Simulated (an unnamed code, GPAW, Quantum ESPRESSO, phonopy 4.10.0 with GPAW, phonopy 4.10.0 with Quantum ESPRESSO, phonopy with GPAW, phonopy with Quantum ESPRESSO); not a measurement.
## KBe3 (Pm-3m): what a setting does to phonons from forces

Aim: how the phonons of KBe3 (Pm-3m) from displaced cells move with one setting.

Program: Quantum ESPRESSO 7.5. Level of theory: DFT LDA, scalar-relativistic, plane waves, JTH PAW pseudopotentials (first level). Results are calculated unless marked as measured.

The structure was built from a prototype and need not be the compound's stable phase.

### 1. The starting structure

It takes space group Pm-3m (No. 221, cubic). The conventional cell has a = 4.517 Å, b = 4.517 Å, c = 4.517 Å, α = 90.00°, β = 90.00°, γ = 90.00°. K has 12 Be at 3.19 Å nearest. Be has 4 K at 3.19 Å and 8 Be at 3.19 Å nearest. Farther neighbours are not listed.

### 2. A probe with smearing

A cheap run with smearing and empty bands tells whether the crystal has a gap, which sets the smearing width and the k meshes later on.

This step: DFT PBEsol, scalar-relativistic, plane waves, PAW; PAW set soft_1 (unnamed code).

The input, input.yaml:

```yaml
crystal:
  lattice:
    - [4.51697294, 0.0, 0.0]
    - [0.0, 4.51697294, 0.0]
    - [0.0, 0.0, 4.51697294]
  atoms:
    - { symbol: K, position: [0.0, 0.0, 0.0] }
    - { symbol: Be, position: [0.0, 0.5, 0.5] }
    - { symbol: Be, position: [0.5, 0.0, 0.5] }
    - { symbol: Be, position: [0.5, 0.5, 0.0] }
kpoints:
  mp_grid: { grid: [4, 4, 4] }
hamiltonian:
  xc: pbesol
  pseudopotentials: { kind: paw, paw: { folder: soft_1 }, xc_functional: pbe }
scf:
  occupations: { method: gaussian, width: 0.1 }
output:
  forces: true
  stress: true
  eigenvalues: true
```

Run with:

```sh
$ dft run input.yaml --threads 2 --pin off --max-ram 5120MiB --backend cpu --events-out ev --progress --plain --runs-dir out
```

Numbers of over 12 decimals in the logs are rounded to 6 here.

The log of the run:

```text
Engine: dft, aarch64-unknown-linux-gnu
Pseudopotentials: kind: paw
Pseudopotential: K, paw, valence charge 9, recommended cutoff 420 eV (normal), soft_1/K.paw
Pseudopotential: Be, paw, valence charge 2, recommended cutoff 420 eV (normal), soft_1/Be.paw
Functional definition: PBEsol
  exchange = pbesol_x
  correlation = pbesol_c
Crystal: 4 atoms, lattice volume = 92.160 Å³
Basis set: ecut = 420 eV, 1791 PW (Γ), exchange–correlation on 64×64×64 points (8 copies of the dense FFT grid, shifted against one another)
Bands: 12, of which v1, the nominal top of the filled ones, is band 8 counted from 1 (7 counted from 0)
Symmetry: 48 space group operations
Space group: Pm-3m (ITA 221), of the structure as read, at distance tolerance 4.5e-5 Å
k-points: 10 of 64
Non-local potential: K, projectors of the file, l = 0: 3, l = 1: 2, l = 2: 2
Non-local potential: Be, projectors of the file, l = 0: 2, l = 1: 2, l = 2: 1
[...]
E_smearing   = -0.019098  (= −TS)
  E_closure    = 0.000000  (closes the sum)
  Σ components = -1780.561165   (vs F -1780.561165, Δ=0.00e0)
--- Forces (eV/Å), atoms counted from 1 ---
  atom   1  K      0.00000000     0.00000000    -0.00000000
  atom   2  Be     0.00000000    -0.00000000    -0.00000000
  atom   3  Be     0.00000000    -0.00000000    -0.00000000
  atom   4  Be    -0.00000000    -0.00000000     0.00000000
  max |Σ_I F_I| component: 5.88e-31 eV/Å
--- Stress (GPa, compression-positive) ---
       -5.653995      -0.000000       0.000000
        0.000000      -5.653995      -0.000000
        0.000000      -0.000000      -5.653995
  P = ⅓ Tr σ = -5.6540 GPa (-56.540 kbar)
--- Band table (eV; the first three rows and the last of 10) ---
  k-point 0: bands = [... 4 lower, -2.7234, 3.0714, 3.0714, 3.0931, 3.0931, 3.0931, 7.0576, 7.0576]
  k-point 1: bands = [... 4 lower, -2.2742, 0.9138, 3.2643, 3.2643, 3.3990, 5.0192, 5.8798, 6.0740]
  k-point 2: bands = [... 4 lower, -1.2378, -0.7379, 3.4889, 3.4889, 4.2634, 4.4846, 5.4127, 5.4127]
  k-point 9: bands = [... 4 lower, 1.1818, 1.1818, 1.1818, 1.2113, 2.5520, 2.5520, 2.5520, 8.0160]
[key lines of the parts left out:]
SCF converged after 7 iterations
Free energy (F): -1780.561165 eV
Fermi energy:    2.969376 eV
```

Wall time 0.7 s (2 threads of Arm Neoverse V1, shared host); peak memory 0.28 GiB.

Worked out from the results:

- pressure: -5.654 GPa
- volume per atom: 23.04 Å³
- gap on the k-mesh: 0 eV

No gap opens on this mesh, so smearing is kept; the start stands at -5.7 GPa.

### 3. Relaxing the cell, Quantum ESPRESSO LDA

A level has its own equilibrium cell, which is sought here; levels that aren't relaxed below take the first one's cell. Plane waves with JTH PAW potentials: the basis doesn't move with the atoms and converges with the cutoff.

This step: DFT LDA, scalar-relativistic, plane waves, JTH PAW pseudopotentials (Quantum ESPRESSO 7.5).

The input, relax.py:

```python
import os
import numpy as np
from ase.io import read, write
from ase.calculators.espresso import Espresso, EspressoProfile
from ase.constraints import FixSymmetry
from ase.optimize import BFGS
from ase.filters import FrechetCellFilter

def calculator(label):
    return Espresso(profile=EspressoProfile(command='mpirun -n 2 pw.x -nk 2', pseudo_dir=os.path.abspath('pseudo')), directory=label,
                    pseudopotentials={'K': 'K.upf', 'Be': 'Be.upf'}, kpts=(10, 10, 10),
                    input_data=dict(ecutwfc=68.0, ecutrho=340.0, occupations='smearing', smearing='fd', degauss=0.00735, conv_thr=1e-10,
                                    mixing_beta=0.7, electron_maxstep=200, tprnfor=True, tstress=True))

atoms = read('POSCAR')
atoms.set_constraint(FixSymmetry(atoms, symprec=1e-3))
atoms.calc = calculator('relax')
opt = BFGS(FrechetCellFilter(atoms), trajectory='relax.traj')
if not opt.run(fmax=0.002, steps=80):
    raise RuntimeError('relaxation not converged')
print('cell', atoms.cell.cellpar().round(4), 'volume per atom', round(atoms.get_volume() / len(atoms), 4))
```

The input, POSCAR:

```
K  Be
 1.0000000000000000
     4.5169729399999996    0.0000000000000000    0.0000000000000000
     0.0000000000000000    4.5169729399999996    0.0000000000000000
     0.0000000000000000    0.0000000000000000    4.5169729399999996
 K   Be 
   1   3
Direct
  0.0000000000000000  0.0000000000000000  0.0000000000000000
  0.0000000000000000  0.5000000000000000  0.5000000000000000
  0.5000000000000000  0.0000000000000000  0.5000000000000000
  0.5000000000000000  0.5000000000000000  0.0000000000000000
```

Run with:

```sh
$ python relax.py
```

The log of the run:

```text
[clock times left out]
Step          Energy          fmax
BFGS:    0    -2680.389283        0.890662
BFGS:    1    -2680.422618        0.869987
BFGS:    2    -2680.824323        0.454513
BFGS:    3    -2680.925080        0.133542
BFGS:    4    -2680.934001        0.015161
BFGS:    5    -2680.934008        0.000448
cell [ 4.1159  4.1159  4.1159 90.     90.     90.    ] volume per atom 17.4315
```

Step by step:

```tsv
step	energy less that of the first step (eV)	volume (Å³)
1	0.0000	92.16
2	-0.0333	91.28
3	-0.4350	78.57
4	-0.5358	67.63
5	-0.5447	69.97
6	-0.5447	69.73
```

```tsv
conventional cell, symmetrised	before	after	change
a (Å)	4.517	4.116	-8.9 %
b (Å)	4.517	4.116	-8.9 %
c (Å)	4.517	4.116	-8.9 %
volume (Å³/atom)	23.04	17.43	-24.3 %
```

Final coordinates:

```xyz
4
Lattice="4.1159 0.0000 0.0000 0.0000 4.1159 0.0000 0.0000 0.0000 4.1159" Properties=species:S:1:pos:R:3 pbc="T T T"
K     0.0000    0.0000    0.0000
Be    0.0000    2.0580    2.0580
Be    2.0580    0.0000    2.0580
Be    2.0580    2.0580    0.0000
```

Worked out from the results:

```yaml
volume_per_atom: 17.43 Å³
```

The cutoff is raised for this step, since the stress converges more slowly than the forces and a low one would shrink the cell.

### 4. Displaced cells, Quantum ESPRESSO LDA (own cell)

At the zone centre all cells move alike, so single atoms of the unit cell are moved, by 0.02 Å along the few directions that symmetry leaves unlike. A plane-wave run of another program serves as the yardstick of the series.

The input, forces.py:

```python
import os
import numpy as np
from ase.io import read, write
from ase.calculators.espresso import Espresso, EspressoProfile
from glob import glob

def calculator(label):
    return Espresso(profile=EspressoProfile(command='mpirun -n 2 pw.x -nk 2', pseudo_dir=os.path.abspath('pseudo')), directory=label,
                    pseudopotentials={'K': 'K.upf', 'Be': 'Be.upf'}, kpts=(10, 10, 10),
                    input_data=dict(ecutwfc=50.0, ecutrho=250.0, occupations='smearing', smearing='fd', degauss=0.00735, conv_thr=1e-10,
                                    mixing_beta=0.7, electron_maxstep=200, tprnfor=True, tstress=False))

forces = []
for name in sorted(glob('POSCAR-*')):
    atoms = read(name, format='vasp')
    atoms.calc = calculator(name.replace('POSCAR', 'disp'))
    forces.append(atoms.get_forces())
    print(name, 'energy', round(atoms.get_potential_energy(), 6), 'eV  largest force', round(float(abs(forces[-1]).max()), 5), 'eV/A', flush=True)
np.save('forces.npy', np.array(forces))
```

The input, POSCAR:

```
K  Be
 1.0000000000000000
     4.1159019999999984    0.0000000000000000    0.0000000000000000
     0.0000000000000000    4.1159019999999984    0.0000000000000000
     0.0000000000000000    0.0000000000000000    4.1159019999999984
 K   Be 
   1   3
Direct
  0.0000000000000000  0.0000000000000000  0.0000000000000000
  0.0000000000000000  0.5000000000000000  0.5000000000000000
  0.5000000000000000  0.0000000000000000  0.5000000000000000
  0.5000000000000000  0.5000000000000000  0.0000000000000000
```

The input, displace.py:

```python
import phonopy
from phonopy.interface.calculator import read_crystal_structure, write_supercells_with_displacements

cell, info = read_crystal_structure('POSCAR', interface_mode='vasp')
ph = phonopy.Phonopy(cell, supercell_matrix=[1, 1, 1], primitive_matrix='P')
ph.generate_displacements(distance=0.02)
write_supercells_with_displacements('vasp', ph.supercell, ph.supercells_with_displacements)
ph.save('phonopy_disp.yaml')
print(len(ph.supercells_with_displacements), 'displaced supercells of', len(ph.supercell), 'atoms')
```

Run with:

```sh
$ python displace.py
$ python forces.py
```

The log of the run:

```text
POSCAR-001 energy -2680.896387 eV  largest force 0.10705 eV/A
POSCAR-002 energy -2680.897532 eV  largest force 0.04326 eV/A
```

The largest force components lie between 0.043 and 0.11 eV/Å. The forces are taken at 50 Ry, well under the cutoff of the relaxation, so they carry a larger basis error.

### 5. Force constants by phonopy, Quantum ESPRESSO LDA (own cell)

Forces over shifts give the constants, symmetry fills in the rest, and the drift of the forces is removed so that the acoustic modes vanish at Γ.

The input, phonons.py:

```python
import numpy as np
import phonopy

ph = phonopy.load('phonopy_disp.yaml', produce_fc=False, is_nac=False)
f = np.load('forces.npy')
ph.forces = f - f.mean(axis=1, keepdims=True)
ph.produce_force_constants()
ph.symmetrize_force_constants()
ph.run_qpoints([[0, 0, 0]])
print('THz', np.round(ph.qpoints.frequencies[0], 3))
ph.set_irreps([0, 0, 0], degeneracy_tolerance=0.05)
ph.show_irreps()
```

Run with:

```sh
$ python phonons.py
```

The log of the run:

```text
THz [-10.1   -10.1   -10.1     0.      0.      0.      8.701   8.701   8.701
  10.135  10.135  10.135]

-------------------------------
  Irreducible representations
-------------------------------
q-point: [0. 0. 0.]
Point group: m-3m
Point group at q-point: m-3m

Original rotation matrices:

     1         2         3         4         5         6
 --------  --------  --------  --------  --------  --------
  1  0  0  -1  0  0   0 -1  0   0  1  0  -1  0  0   1  0  0
  0  1  0   0 -1  0   1  0  0  -1  0  0   0 -1  0   0  1  0
  0  0  1   0  0 -1   0  0  1   0  0 -1   0  0  1   0  0 -1

     7         8         9        10        11        12
 --------  --------  --------  --------  --------  --------
  0  1  0   0 -1  0   1  0  0  -1  0  0   0 -1  0   0  1  0
 -1  0  0   1  0  0   0 -1  0   0  1  0  -1  0  0   1  0  0
  0  0  1   0  0 -1   0  0 -1   0  0  1   0  0 -1   0  0  1

    13        14        15        16        17        18
 --------  --------  --------  --------  --------  --------
 -1  0  0   1  0  0   0  1  0   0 -1  0   0  0  1   0  0 -1
  0  1  0   0 -1  0   1  0  0  -1  0  0   1  0  0  -1  0  0
  0  0 -1   0  0  1   0  0 -1   0  0  1   0  1  0   0 -1  0

    19        20        21        22        23        24
 --------  --------  --------  --------  --------  --------
  0  0  1   0  0 -1   0  0  1   0  0 -1   0  0  1   0  0 -1
  0 -1  0   0  1  0  -1  0  0   1  0  0   0  1  0   0 -1  0
  1  0  0  -1  0  0   0 -1  0   0  1  0  -1  0  0   1  0  0

    25        26        27        28        29        30
 --------  --------  --------  --------  --------  --------
  0  0 -1   0  0  1   0  0 -1   0  0  1   0  0 -1   0  0  1
  1  0  0  -1  0  0   0 -1  0   0  1  0  -1  0  0   1  0  0
  0 -1  0   0  1  0  -1  0  0   1  0  0   0  1  0   0 -1  0

    31        32        33        34        35        36
 --------  --------  --------  --------  --------  --------
  0  0 -1   0  0  1   0  1  0   0 -1  0   1  0  0  -1  0  0
[...]
37        38        39        40        41        42
 --------  --------  --------  --------  --------  --------
[...]
43        44        45        46        47        48
 --------  --------  --------  --------  --------  --------
[...]
Transformation matrix:

 1.000  0.000  0.000
 0.000  1.000  0.000
 0.000  0.000  1.000

Rotation matrices after transformation matrix:

     E         i        C4        S4       C4^2       sgh
 --------  --------  --------  --------  --------  --------
[...]
C4        S4       C4^2       sgh       C2        sgd
 --------  --------  --------  --------  --------  --------
[...]
C4^2       sgh       C2        sgd       C3        S6
 --------  --------  --------  --------  --------  --------
[...]
C2        sgd       C3        S6        C4        S4
 --------  --------  --------  --------  --------  --------
[...]
C3        S6        C2        sgd       C3        S6
 --------  --------  --------  --------  --------  --------
[...]
C4        S4        C3        S6        C4        S4
 --------  --------  --------  --------  --------  --------
[...]
0  1  0   0 -1  0   0  0  1   0  0 -1   0  0  1   0  0 -1
  1  0  0  -1  0  0   1  0  0  -1  0  0   0 -1  0   0  1  0

    C3        S6        C2        sgd       C3        S6
 --------  --------  --------  --------  --------  --------
  0 -1  0   0  1  0  -1  0  0   1  0  0   0 -1  0   0  1  0
  0  0  1   0  0 -1   0  0  1   0  0 -1   0  0 -1   0  0  1
 -1  0  0   1  0  0   0  1  0   0 -1  0   1  0  0  -1  0  0

    C2        sgd       C3        S6        C4        S4
 --------  --------  --------  --------  --------  --------
 -1  0  0   1  0  0   0  1  0   0 -1  0   1  0  0  -1  0  0
  0  0 -1   0  0  1   0  0 -1   0  0  1   0  0 -1   0  0  1
  0 -1  0   0  1  0  -1  0  0   1  0  0   0  1  0   0 -1  0

Character table:

  1 ( -10.100): T1u
    ( 3,   0.0) ( 3, 180.0) ( 1,   0.0) ( 1, 180.0) ( 1, 180.0) ( 1,   0.0)
    ( 1,   0.0) ( 1, 180.0) ( 1, 180.0) ( 1,   0.0) ( 1, 180.0) ( 1,   0.0)
    ( 1, 180.0) ( 1,   0.0) ( 1, 180.0) ( 1,   0.0) ( 0,   0.0) ( 0,   0.0)
    ( 1, 180.0) ( 1,   0.0) ( 0,   0.0) ( 0,   0.0) ( 1,   0.0) ( 1, 180.0)
    ( 0,   0.0) ( 0,   0.0) ( 1, 180.0) ( 1,   0.0) ( 0,   0.0) ( 0,   0.0)
    ( 1,   0.0) ( 1, 180.0) ( 0,   0.0) ( 0,   0.0) ( 1,   0.0) ( 1, 180.0)
    ( 0,   0.0) ( 0,   0.0) ( 1, 180.0) ( 1,   0.0) ( 0,   0.0) ( 0,   0.0)
    ( 1, 180.0) ( 1,   0.0) ( 0,   0.0) ( 0,   0.0) ( 1,   0.0) ( 1, 180.0)

  4 (  -0.000): T1u
    ( 3,   0.0) ( 3, 180.0) ( 1,   0.0) ( 1, 180.0) ( 1, 180.0) ( 1,   0.0)
    ( 1,   0.0) ( 1, 180.0) ( 1, 180.0) ( 1,   0.0) ( 1, 180.0) ( 1,   0.0)
    ( 1, 180.0) ( 1,   0.0) ( 1, 180.0) ( 1,   0.0) ( 0,   0.0) ( 0,   0.0)
    ( 1, 180.0) ( 1,   0.0) ( 0,   0.0) ( 0,   0.0) ( 1,   0.0) ( 1, 180.0)
    ( 0,   0.0) ( 0,   0.0) ( 1, 180.0) ( 1,   0.0) ( 0,   0.0) ( 0,   0.0)
    ( 1,   0.0) ( 1, 180.0) ( 0,   0.0) ( 0,   0.0) ( 1,   0.0) ( 1, 180.0)
    ( 0,   0.0) ( 0,   0.0) ( 1, 180.0) ( 1,   0.0) ( 0,   0.0) ( 0,   0.0)
    ( 1, 180.0) ( 1,   0.0) ( 0,   0.0) ( 0,   0.0) ( 1,   0.0) ( 1, 180.0)

  7 (   8.701): T2u
[...]
10 (  10.135): T1u
    ( 3,   0.0) ( 3, 180.0) ( 1,   0.0) ( 1, 180.0) ( 1, 180.0) ( 1,   0.0)
    ( 1,   0.0) ( 1, 180.0) ( 1, 180.0) ( 1,   0.0) ( 1, 180.0) ( 1,   0.0)
    ( 1, 180.0) ( 1,   0.0) ( 1, 180.0) ( 1,   0.0) ( 0,   0.0) ( 0,   0.0)
    ( 1, 180.0) ( 1,   0.0) ( 0,   0.0) ( 0,   0.0) ( 1,   0.0) ( 1, 180.0)
    ( 0,   0.0) ( 0,   0.0) ( 1, 180.0) ( 1,   0.0) ( 0,   0.0) ( 0,   0.0)
    ( 1,   0.0) ( 1, 180.0) ( 0,   0.0) ( 0,   0.0) ( 1,   0.0) ( 1, 180.0)
    ( 0,   0.0) ( 0,   0.0) ( 1, 180.0) ( 1,   0.0) ( 0,   0.0) ( 0,   0.0)
    ( 1, 180.0) ( 1,   0.0) ( 0,   0.0) ( 0,   0.0) ( 1,   0.0) ( 1, 180.0)
```

Numbers from this step:

```yaml
highest_optical_zone_centre_mode_no_lo_to_term: 338.1 cm⁻¹
lowest_optical_zone_centre_mode: -336.9 cm⁻¹
```

No LO-TO term; unit eigenvectors of the mass-weighted matrix. The modes at Γ (shares of kinetic energy by element, %) (negative means imaginary):

```tsv
mode	frequency (cm⁻¹)	symmetry	K %	Be %
1	-336.9	T1u	4	96
2	-336.9	T1u	4	96
3	-336.9	T1u	4	96
4	0.0	T1u	59	41
5	0.0	T1u	59	41
6	0.0	T1u	59	41
7	290.2	T2u	0	100
8	290.2	T2u	0	100
9	290.2	T2u	0	100
10	338.1	T1u	37	63
11	338.1	T1u	37	63
12	338.1	T1u	37	63
```

Displacements in mode 1 (-336.9 cm⁻¹), the largest set to 1:
```
K1   0.00  0.05 -0.11
Be2  0.00  0.12 -0.27
Be3  0.00 -0.44 -0.27
Be4  0.00  0.12  1.00
```

Displacements in mode 12 (338.1 cm⁻¹), the largest set to 1:
```
K1   0.00  0.14  0.53
Be2  0.00 -0.27 -1.00
Be3  0.00 -0.08 -1.00
Be4  0.00 -0.27 -0.29
```

The lowest optical mode at Γ is imaginary, 337i cm⁻¹.

### 6. Forces on displaced atoms, cutoff 800 eV

The cutoff sets the plane-wave basis or, with atomic orbitals, the real-space grid on which the energy ripples as atoms move; second derivatives magnify both errors, so it is scanned. Plane waves don't move with the atoms and converge with the cutoff; the PAW setups add fixed atomic parts.

This step: DFT LDA, scalar-relativistic, plane waves, GPAW PAW setups (GPAW 26.7.0).

The input, forces.py:

```python
import os
import numpy as np
from ase.io import read, write
from gpaw import GPAW, PW, FermiDirac
from glob import glob
from ase.parallel import parprint, world

def calculator(label):
    return GPAW(mode=PW(800), xc='LDA', kpts={'size': (10, 10, 10), 'gamma': True}, occupations=FermiDirac(0.1),
                convergence={'forces': 1e-4, 'density': 1e-7}, maxiter=200, txt=label + '.txt')

forces = []
for name in sorted(glob('POSCAR-*')):
    atoms = read(name, format='vasp')
    atoms.calc = calculator(name.replace('POSCAR', 'disp'))
    forces.append(atoms.get_forces())
    parprint(name, 'energy', round(atoms.get_potential_energy(), 6), 'eV  largest force', round(float(abs(forces[-1]).max()), 5), 'eV/A', flush=True)
if world.rank == 0:
    np.save('forces.npy', np.array(forces))
```

POSCAR is that of step 4.

displace.py is that of step 4.

Run with:

```sh
$ python displace.py
$ mpirun -n 2 gpaw python forces.py
```

The log of the run:

```text
POSCAR-001 energy -7.769846 eV  largest force 0.107 eV/A
POSCAR-002 energy -7.770989 eV  largest force 0.04283 eV/A
```

The largest force components lie between 0.043 and 0.11 eV/Å.

### 7. From forces to phonons, cutoff 800 eV

phonons.py is that of step 5.

Run with:

```sh
$ python phonons.py
```

The log of the run:

```text
THz [-10.061 -10.061 -10.061  -0.     -0.      0.      8.689   8.689   8.689
  10.118  10.118  10.118]

-------------------------------
  Irreducible representations
-------------------------------
q-point: [0. 0. 0.]
Point group: m-3m
Point group at q-point: m-3m

Original rotation matrices:

     1         2         3         4         5         6
 --------  --------  --------  --------  --------  --------
  1  0  0  -1  0  0   0 -1  0   0  1  0  -1  0  0   1  0  0
  0  1  0   0 -1  0   1  0  0  -1  0  0   0 -1  0   0  1  0
  0  0  1   0  0 -1   0  0  1   0  0 -1   0  0  1   0  0 -1

     7         8         9        10        11        12
 --------  --------  --------  --------  --------  --------
[...]
13        14        15        16        17        18
 --------  --------  --------  --------  --------  --------
[...]
37        38        39        40        41        42
[...]
43        44        45        46        47        48
[...]
Transformation matrix:

 1.000  0.000  0.000
 0.000  1.000  0.000
[...]
C4^2       sgh       C2        sgd       C3        S6
[...]
C2        sgd       C3        S6        C4        S4
[...]
C3        S6        C2        sgd       C3        S6
[...]
C4        S4        C3        S6        C4        S4
[...]
C3        S6        C2        sgd       C3        S6
 --------  --------  --------  --------  --------  --------
[...]
C2        sgd       C3        S6        C4        S4
 --------  --------  --------  --------  --------  --------
[...]
0  0 -1   0  0  1   0  0 -1   0  0  1   0  0 -1   0  0  1
  0 -1  0   0  1  0  -1  0  0   1  0  0   0  1  0   0 -1  0

Character table:

  1 ( -10.061): T1u
    ( 3,   0.0) ( 3, 180.0) ( 1,   0.0) ( 1, 180.0) ( 1, 180.0) ( 1,   0.0)
    ( 1,   0.0) ( 1, 180.0) ( 1, 180.0) ( 1,   0.0) ( 1, 180.0) ( 1,   0.0)
    ( 1, 180.0) ( 1,   0.0) ( 1, 180.0) ( 1,   0.0) ( 0,   0.0) ( 0,   0.0)
[...]
4 (  -0.000): T1u
[...]
7 (   8.689): T2u
[...]
10 (  10.118): T1u
[...]
( 0,   0.0) ( 0,   0.0) ( 1, 180.0) ( 1,   0.0) ( 0,   0.0) ( 0,   0.0)
    ( 1, 180.0) ( 1,   0.0) ( 0,   0.0) ( 0,   0.0) ( 1,   0.0) ( 1, 180.0)
```

The highest optical mode goes from 338.1 cm⁻¹ in the first run to 337.5 cm⁻¹ in the same cell.

(Part 1 of 2 ends here.)

[Host names and launcher messages were left out of these logs when they were recorded.]

[Logs are printed without paths, hosts, clocks, repeated set-up lines and the standing remarks that a program may print on its own settings, such as how far it seeks lower states.]

[Hosts, paths, dates, database ids (printed as entryN), source tags and the programs' standing remarks are cut or masked in the printed files.]
